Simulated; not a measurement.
# Dielectric response of RbMgF3 (001), MgF2 faces films, part 5 of 5

How well do thin perovskite RbMgF3 (001), MgF2 faces films screen a perpendicular field?

Plane-wave DFT, PBE, built-in PAW (the session's first sound run).

So far. Step 24 (The bulk with HSE06): The gap is 9.60 eV. Step 25 (Band edges against the vacuum, levels HSE06): The program warns that the averaged potential varies by 0.46 eV in the slab's middle, which these edges carry as an error.

### 26. The same run with other settings

This step: plane-wave DFT, PBE, built-in PAW.

System of this step: RbMgF3 (001), MgF2 faces, 2 units. The cell holds 13 atoms: 3 Mg, 8 F and 2 Rb. Its edges and angles: a = 4.060 Å, b = 4.060 Å, c = 26.120 Å, α = 90.0°, β = 90.0°, γ = 90.0°. It derives from RbMgF3 (perovskite RbMgF3). Vacuum lies along c.

An input spoilt on purpose, to show how the run answers: it repeats the earlier run at 0.1 V/Å, 2 units with scf.max_iter to 1.

input.yaml

```yaml
crystal:
  lattice:
    - [4.06, 0.0, 0.0]
    - [0.0, 4.06, 0.0]
    - [0.0, 0.0, 26.12]
  atoms:
    - { symbol: Mg, position: [0.5, 0.5, 0.3433159644] }
    - { symbol: F, position: [0.0, 0.5, 0.3377725863] }
    - { symbol: F, position: [0.5, 0.0, 0.3377725863] }
    - { symbol: Rb, position: [0.0, 0.0, 0.4178302684] }
    - { symbol: F, position: [0.5, 0.5, 0.4204009821] }
    - { symbol: Mg, position: [0.5, 0.5, 0.4999999998] }
    - { symbol: F, position: [0.0, 0.5, 0.5] }
    - { symbol: F, position: [0.5, 0.0, 0.5] }
    - { symbol: Rb, position: [0.0, 0.0, 0.582169731] }
    - { symbol: F, position: [0.5, 0.5, 0.5795990183] }
    - { symbol: Mg, position: [0.5, 0.5, 0.6566840358] }
    - { symbol: F, position: [0.0, 0.5, 0.6622274138] }
    - { symbol: F, position: [0.5, 0.0, 0.6622274138] }
kpoints:
  mp_grid: { grid: [6, 6, 1] }
hamiltonian:
  xc: pbe
scf:
  occupations: { method: fixed }
  convergence: { dr2_threshold: 1.0e-10 }
  max_iter: 1
efield:
  axis: 3
  dipole_correction: true
  ramp_position: 0.9672
  ramp_width: 0.0657
  amplitude: 0.1
output:
  write_potential: true
  write_density: true
  volumetric_format: npy
```

Run with:

```console
dft run input.yaml --threads 4 --pin off --max-ram 8192MiB --backend cpu --events-out ev --progress --plain --runs-dir out
```

Numbers of over 12 decimals in the logs are rounded to 6 here.

The program printed:

```text
Engine: dft, aarch64-unknown-linux-gnu
Pseudopotentials: kind: paw
Pseudopotential: Mg, paw, valence charge 10, recommended cutoff 420 eV (normal), Mg.paw
Pseudopotential: F, paw, valence charge 7, recommended cutoff 420 eV (normal), F.paw
Pseudopotential: Rb, paw, valence charge 9, recommended cutoff 420 eV (normal), Rb.paw
Functional definition: PBE
  parameter kappa = 0.804
  parameter beta = 0.066725
  exchange = pbe_x(kappa = kappa, mu = beta*pi^2/3)
  correlation = pbe_c(beta = beta)
Crystal: 13 atoms, lattice volume = 430.552 Å³
Basis set: ecut = 420 eV, 8439 PW (Γ)
Bands: 65, of which v1, the nominal top of the filled ones, is band 52 counted from 1 (51 counted from 0)
Symmetry: 8 space group operations
k-points: 10 of 36
Non-local potential: Mg, projectors of the file, l = 0: 3, l = 1: 2, l = 2: 1
Non-local potential: F, projectors of the file, l = 0: 2, l = 1: 2, l = 2: 1
Non-local potential: Rb, projectors of the file, l = 0: 3, l = 1: 2, l = 2: 2
PAW form: soft (Blöchl's): semilocal exchange-correlation on the pseudo side does not see the compensation charge
PAW one-centre angular grid: Mg, 110 points (default); XC on 64 Gauss nodes
PAW one-centre angular grid: F, 110 points (default); XC on 64 Gauss nodes
PAW one-centre angular grid: Rb, 110 points (default); XC on 64 Gauss nodes
Initial density: superposition of atomic densities (neutral atoms: chi_scale 0, normalization atom, screened)
Initial wavefunctions: pseudopotential atomic-orbital guess
Functional: x = pbe(κ = 0.804, μ = 0.219515), c = pbe(β = 0.066725)
SCF iter   1: F=—  HF=-18799.520264 eV  |F-HF|=—  |Δ(HF+E_count)|=         —  Δρ=7.16e-2  dr2=2.17e1  ethr=3.10e-3  p=0.098 e·Å  D=4.11e-2 V/Å  ΔV_dip=-1.07 eV  dr2_dipole=1.82e-3  V_vac-E_F(+/−)=13.54/12.23 eV  ⟨swp⟩=21.5  Hψ=8700  notcnv=0
efield: sawtooth ramp at fractional position 0.9672 (set: `efield.ramp_position`, or a place that a band, a saddle search or an elastic batch's reference lends), width 0.0657; the density the first Hamiltonian is built on has a dipole p = 0.098 e·Å; the dipole correction subtracts the counter field D = 4.11e-2 V/Å, which shifts the + side's vacuum level by -1.07 eV against the − side's; the planar-averaged density in the ramp window peaks in size at 1.3e-6 e/Å³
preconditioner: auto → Resta (q_TF=auto, 2.153 Å⁻¹)  ε∞=1.7  [insulator: Δε(μ)=8.461 eV  Ē_g=18.864 eV  n_scr=68 (ndim 8)  ℏωp=16.0 eV  f_vac=0.553  ε∞_Penn≈1.7  vacuum switching on, ρ_ref=2.6e-2 e/Å³]
Error: did not converge after 1 iterations: dr2 = 2.17e1 (threshold 1.00e-10), under the density mixer `broyden`, which `scf.mixing.algorithm: auto` chose by the deck's other keys (type `scf.mixing.algorithm: broyden` to keep it); at k-index 0, counted from 0 in this SCF's own list of k-points, the highest band that the last eigensolve's fill by count filled, -7.755623 eV, and the lowest that it left empty, 1.032304  [...]
```

Wall time 4.1 s (4 threads of Arm Neoverse V1, shared host); peak memory 0.82 GiB.

No converged result was reached; the numbers in the log don't describe the system.

The program's message: “Error: did not converge after 1 iterations: dr2 = 2.17e1 (threshold 1.00e-10), under the density mixer `broyden`, which `scf.mixing.algorithm: auto` chose by the deck's other keys (type `scf.mixing.al …”

The fault put into the input: too few SCF iterations.

### 27. A changed input

An input spoilt on purpose, to show how the run answers: it repeats the earlier run at 0.1 V/Å, 2 units with efield.amplitude from 0.1 to 0 and efield.dipole_correction from true to false, and scf.max_iter set to 100.

Changes to input.yaml since step 26:

```diff
@@ -26,9 +26,9 @@
   convergence: { dr2_threshold: 1.0e-10 }
-  max_iter: 1
+  max_iter: 100
 efield:
   axis: 3
-  dipole_correction: true
+  dipole_correction: false
   ramp_position: 0.9672
   ramp_width: 0.0657
-  amplitude: 0.1
+  amplitude: 0
 output:
```

The program printed:

```text
Error: invalid value for `efield.amplitude`: is zero with dipole_correction: false — the section would apply nothing; set a non-zero amplitude, enable dipole_correction, or remove the block
```

The job ended after 0.03 s (4 threads; peak memory 0.03 GiB).

The input was rejected at the start.

The program's message: “Error: invalid value for `efield.amplitude`: is zero with dipole_correction: false — the section would apply nothing; set a non-zero amplitude, enable dipole_correction, or remove the block”

The fault put into the input: a field block that applies nothing.

### 28. What came out

```yaml
electronic_eps_from_the_thickness_series: 2.21
static_eps_from_the_thickness_series: 7.63
local_electronic_eps_middle_of_5_units: 2.21
ionisation_energy_levels_by_pbe: 7.84 eV
electron_affinity_levels_by_pbe: 0.492 eV
ionisation_energy_levels_by_hse06: 9.55 eV
electron_affinity_levels_by_hse06: -0.0549 eV
```

In words: The films give an electronic ε of 2.21 and a static ε of 7.63. The slope of the series and the field inside the thickest film give 2.21 and 2.21, in agreement. Ions raise ε from 2.21 to 7.63. The static value rests on two thicknesses alone. HSE06 levels deepen the valence edge by 1.71 eV on the same PBE surface dipole. The bulk conduction edge lies above the vacuum level: a negative electron affinity. The alignment warns that the averaged potential still varies by 0.46 eV in the slab's middle, which the band edges carry as an error. The in-plane lattice constants are held at typed bulk values. Semilocal functionals tend to overestimate the electronic ε a little.

[Logs are printed without paths, hosts, clocks, repeated set-up lines and the standing remarks that a program may print on its own settings, such as how far it seeks lower states.]

[Hosts, paths, dates, database ids (printed as entryN), source tags and the programs' standing remarks are cut or masked in the printed files.]

[Maps of the electrostatic potential energy from the program leave out the sawtooth potential of an applied field or a dipole correction, so their vacuum need not be flat; planar profiles and work functions include it.]
